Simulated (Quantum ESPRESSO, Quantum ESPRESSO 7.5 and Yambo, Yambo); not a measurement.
# MoSeS (2H monolayer (Janus)): Bethe-Salpeter spectra with Yambo

How far does the k mesh set the exciton binding of MoSeS (2H monolayer (Janus))?

Program: Quantum ESPRESSO 7.5 and Yambo 5.3.0. Level of theory: PBE and many-body steps on it, plane waves. Results are calculated unless marked as measured.

### 1. Set-up

The cell holds 3 atoms: 1 Mo, 1 S and 1 Se. Its edges and angles: a = 3.252 Å, b = 3.252 Å, c = 16.000 Å, α = 90.0°, β = 90.0°, γ = 120.0°. Vacuum lies along c.

The structure was relaxed with PBE. The runs that relaxed it are not among those shown.

### 2. Empty states on the mesh, 6×6×1 mesh, 90 bands

This step: Quantum ESPRESSO 7.5; DFT, PBE, plane waves, norm-conserving pseudopotentials.

The sums over transitions need many empty states on a uniform mesh; this step solves for them.

The input, pw.in:

```
&control
  calculation = 'nscf'
  prefix = 'x'
  outdir = 'o'
  pseudo_dir = 'pseudo'
/
&system
  ibrav = 0
  nat = 3
  ntyp = 3
  ecutwfc = 104.0
  nbnd = 90
  force_symmorphic = .true.
/
&electrons
  conv_thr = 1e-9
  electron_maxstep = 80
  diago_full_acc = .true.
  diago_thr_init = 5e-6
/
ATOMIC_SPECIES
  Mo 95.95 Mo.upf
  S 32.06 S.upf
  Se 78.971 Se.upf
CELL_PARAMETERS angstrom
  3.2520934901 -0.0000000000 0.0000000000
  -1.6260467450 2.8163955779 0.0000000000
  0.0000000000 0.0000000000 16.0000000000
ATOMIC_POSITIONS crystal
  Mo 0.3333333333 0.6666666667 0.5036921171
  S 0.6666666667 0.3333333333 0.5991880255
  Se 0.6666666667 0.3333333333 0.3971198574
K_POINTS automatic
  6 6 1 0 0 0
```

Run with:

```console
$ OMP_NUM_THREADS=1 mpirun -n 8 pw.x -nk 4 -in pw.in > pw.out
```

What it wrote:

```text
Program PWSCF v.7.5 starts

     This program is part of the open-source Quantum ESPRESSO suite
     for quantum simulation of materials; please cite
         "P. Giannozzi et al., J. Phys.:Condens. Matter 21 395502 (2009);
         "P. Giannozzi et al., J. Phys.:Condens. Matter 29 465901 (2017);
         "P. Giannozzi et al., J. Chem. Phys. 152 154105 (2020);
     in publications or presentations arising from this work. More details at

     Atomic positions and unit cell read from directory:
     o/x.save/

     Message from routine setup:
[...]
-206.5832-146.0844-146.0844-146.0278 -59.6745 -46.2791 -46.2754 -46.2308
[...]
29.1361  29.3498  29.5534  30.2050  30.3670  30.7493  31.1311  31.7632
    31.9213  32.2677  33.1022  33.1455  33.7849  33.8730  33.8992  34.1932
    34.3499  34.9536

          k = 0.0000-0.5774 0.0000 ( 17688 PWs)   bands (ev):

     [... further k-points ...]

     highest occupied, lowest unoccupied level (ev):     1.1497    2.7094

     XML data file, pseudopotentials, collected wavefunctions

=------------------------------------------------------------------------------=
   JOB DONE.
=------------------------------------------------------------------------------=
```

Wall time 8.4 s (8 MPI ranks of Intel Xeon 6975P-C (Granite Rapids), shared host); peak memory 1.1 GiB; 66 s of CPU time.

Numbers from this step:

| Item | Value |
| --- | --- |
| gap | 1.560 eV |
| k of the valence top | 0, 0, 0 |
| k of the conduction bottom | 0.3333, 0.3333, 0 |
| least direct gap | 1.566 eV |
| k points computed | 7 |
| lowest point of the top converged band, above the valence top | 31.52 eV |

On this mesh the gap is 1.560 eV.

The density comes from a self-consistent run that is not shown.

### 3. Conversion and set-up

This step: Yambo 5.3.0; conversion and set-up on PBE, plane waves, norm-conserving pseudopotentials.

The states are converted to the many-body program's format and the q mesh is built.

Run with:

```console
$ (cd o/x.save; p2y > p2y.log; mv SAVE ../..); yambo > setup.log
```

What it wrote:

```text
 Yambo, version 5.3.0

 [02] CORE Variables Setup
 =========================

  [02.01] Unit cells
  ==================

  Cell kind             :  HCP
  Atoms in the cell     :  Mo  S  Se
  number of Mo atoms    :  1
  number of S  atoms    :  1
  number of Se atoms    :  1

  List of atomic masses
  Mass of Mo    :  95.95000
  Mass of S     :  32.06000
  Mass of Se    :  78.97100

  List of atomic coordinates    : [cc]
  Mo1       : -0.24429E-09   3.5481       15.229      order 1
  S1       :   3.07278   1.77407  18.11682  order 2
[...]
BZ  Q-points                                      :   36

 K/Q-points units:
 rlu = crystal or reduced units; cc = cartesian coordinates; iku = interal k-units

 Q [1]          [rlu]:  0.000000  0.000000  0.000000
 Q [2]          [rlu]:  0.37862E-16  0.16667       0.0000
 Q [3]          [rlu]:  0.75723E-16  0.33333       0.0000
 Q [4]          [rlu]: -0.11359E-15 -0.50000       0.0000
 Q [5]          [rlu]:  0.166667  0.166667  0.000000
 Q [6]          [rlu]:  0.166667  0.333333  0.000000
 Q [7]          [rlu]:  0.333333  0.333333  0.000000

  [03.01] X indexes
  =================

   [03.01.01] Sigma indexes
   ========================

 [06] Game Over & Game summary
```

### 4. Screening and self-energy, 6×6×1 mesh, 90 bands, screening to 108.8 eV

G0W0 replaces the xc potential by the self-energy, built once from these orbitals. Only a window of levels is corrected, while the sums run over the empty bands that the input names.

This step: G0W0 on PBE, plane waves, norm-conserving pseudopotentials.

The input, gw1.in:

```
HF_and_locXC
gw0
dyson
ppa
em1d
rim_cut
rim_w
RandQpts= 3000000
RandGvec= 100 RL
CUTGeo= "slab z"
RandGvecW= 9 RL
EXXRLvcs= 104 Ry
VXCRLvcs= 416 Ry
Chimod= "HARTREE"
% BndsRnXp
 1 | 90 |
%
NGsBlkXp= 8 Ry
% LongDrXp
 1 | 1 | 0 |
%
% GbndRnge
 1 | 90 |
%
DysSolver= "n"
ExtendOut
PPAPntXp= 27.21138 eV
% QPkrange
 1 | 1 | 21 | 24 |
 7 | 7 | 21 | 24 |
%
```

Run with:

```console
$ OMP_NUM_THREADS=2 mpirun -n 4 yambo -F gw1.in -J gw1 -C gw1 > gw1.log
```

What it wrote:

```text
 Yambo, version 5.3.0

 [02] CORE Variables Setup
 =========================

  [... cell, symmetries and grids as in the set-up ...]

  [02.05] Energies & Occupations
  ==============================

  [X] === General ===
  [X] Electronic Temperature                        :  0.000000  0.000000 [eV K]
  [X] Bosonic    Temperature                        :  0.000000  0.000000 [eV K]
  [X] Finite Temperature mode                       : no
  [X] El. density                                   :  0.30025E+24 [cm-3]
[...]
QP @ state[ 1 ] b range                          :  21  24
  QP @ state[ 2 ] K range                          :   7   7
  QP @ state[ 2 ] b range                          :  21  24
  GF energies kind                                 : Perdew, Burke & Ernzerhof(X)+Perdew, Burke & Ernzerhof(C)
  GF WF`s kind                                     : Perdew, Burke & Ernzerhof(X)+Perdew, Burke & Ernzerhof(C)
  Xs energies kind                                 : Perdew, Burke & Ernzerhof(X)+Perdew, Burke & Ernzerhof(C)
  Xs WF`s kind                                     : Perdew, Burke & Ernzerhof(X)+Perdew, Burke & Ernzerhof(C)

 [14] Game Over & Game summary
```

This step gave:

| Quantity | Value |
| --- | --- |
| G0W0 gap on the points computed | 2.430 eV |
| starting gap on the mesh | 1.560 eV |
| k of the valence top | 0.3333, 0.3333, 0 |
| k of the conduction bottom | 0.3333, 0.3333, 0 |
| least direct G0W0 gap on the computed points | 2.430 eV |

The gap on the mesh goes from 1.56 eV to 2.43 eV, a correction of +0.87 eV.

The gap opens by 0.871 eV; the next steps shift the empty bands rigidly by 0.865 eV. The exciton steps add spin-orbit coupling, which this shift does not hold.

### 5. Empty states on the mesh, 6×6×1 mesh, 78 bands

This step: Quantum ESPRESSO 7.5; DFT, PBE with spin-orbit coupling, plane waves, norm-conserving pseudopotentials.

pw.in: that of step 2 with these lines changed.

```diff
@@ -11,4 +11,6 @@
   ecutwfc = 104.0
-  nbnd = 90
+  nbnd = 78
   force_symmorphic = .true.
+  noncolin = .true.
+  lspinorb = .true.
 /
```

Run with:

```console
$ OMP_NUM_THREADS=1 mpirun -n 8 pw.x -nk 4 -in pw.in > pw.out
```

What it wrote:

```text
[banner, memory and clock lines left out]
Program PWSCF v.7.5 starts

     Atomic positions and unit cell read from directory:
     o/x.save/

     Message from routine setup:
     using ibrav=0 with symmetry is DISCOURAGED, use correct ibrav instead

     bravais-lattice index     =            0
     lattice parameter (alat)  =       6.1456  a.u.
     unit-cell volume          =     988.9476 (a.u.)^3
     number of atoms/cell      =            3
     number of atomic types    =            3
     number of electrons       =        44.00
[...]
13.4460  13.4917  14.4339  14.4487  14.4542  14.4545

          k = 0.0000 0.3849 0.0000 ( 17715 PWs)   bands (ev):

  -206.4936-206.4936-149.9711-149.9711-144.1186-144.1186-144.0808-144.0808
[...]
8.6302   8.6488   8.9454   8.9576   9.4328   9.4443  10.5132  10.5160
    11.0554  11.0748  12.3410  12.3594  12.6450  12.6641  13.3314  13.3350
    13.5379  13.5557  14.5865  14.5905  15.0158  15.0165

          k = 0.0000-0.5774 0.0000 ( 17688 PWs)   bands (ev):

     [... further k-points ...]

     highest occupied, lowest unoccupied level (ev):     1.2342    2.7061

     XML data file, pseudopotentials, collected wavefunctions
```

The job ended after 11 s (8 MPI ranks; peak memory 1.6 GiB).

This step gave:

| Property | Result |
| --- | --- |
| gap | 1.472 eV |
| k of the valence top | 0.3333, 0.3333, 0 |
| k of the conduction bottom | 0.3333, 0.3333, 0 |
| least direct gap | 1.472 eV |
| k points computed | 7 |
| lowest point of the top converged band, above the valence top | 12.46 eV |

On this mesh the gap is 1.472 eV.

The density comes from a self-consistent run that is not shown, made with spin-orbit coupling and fully relativistic files.

### 6. Conversion and set-up

This step: Yambo 5.3.0; conversion and set-up on PBE with spin-orbit coupling, plane waves, norm-conserving pseudopotentials.

Run with:

```console
$ (cd o/x.save; p2y > p2y.log; mv SAVE ../..); yambo > setup.log
```

What it wrote:

```text
 Yambo, version 5.3.0

 [02] CORE Variables Setup
 =========================

  [02.01] Unit cells
  ==================

  Cell kind             :  HCP
  Atoms in the cell     :  Mo  S  Se
  number of Mo atoms    :  1
  number of S  atoms    :  1
  number of Se atoms    :  1

  List of atomic masses
  Mass of Mo    :  95.95000
  Mass of S     :  32.06000
  Mass of Se    :  78.97100

  List of atomic coordinates    : [cc]
  Mo1       : -0.24429E-09   3.5481       15.229      order 1
  S1       :   3.07278   1.77407  18.11682  order 2
[...]
BZ  Q-points                                      :   36

 K/Q-points units:
 rlu = crystal or reduced units; cc = cartesian coordinates; iku = interal k-units

 Q [1]          [rlu]:  0.000000  0.000000  0.000000
 Q [2]          [rlu]:  0.37862E-16  0.16667       0.0000
 Q [3]          [rlu]:  0.75723E-16  0.33333       0.0000
 Q [4]          [rlu]: -0.11359E-15 -0.50000       0.0000
 Q [5]          [rlu]:  0.166667  0.166667  0.000000
 Q [6]          [rlu]:  0.166667  0.333333  0.000000
 Q [7]          [rlu]:  0.333333  0.333333  0.000000

  [03.01] X indexes
  =================

   [03.01.01] Sigma indexes
   ========================

 [06] Game Over & Game summary
```

[end of part 1 of 4]

[Paths, hosts, dates, memory and timing lines, banners, echoed tables and standing remarks are left out of the program output.]

[Logs are printed without paths, hosts, clocks, repeated set-up lines and the standing remarks that a program may print on its own settings, such as how far it seeks lower states.]

[Runs of the session that timed out or met a known fault of the program may be left out.]

[Hosts, paths, dates, database ids (printed as entryN), source tags and the programs' standing remarks are cut or masked in the printed files.]
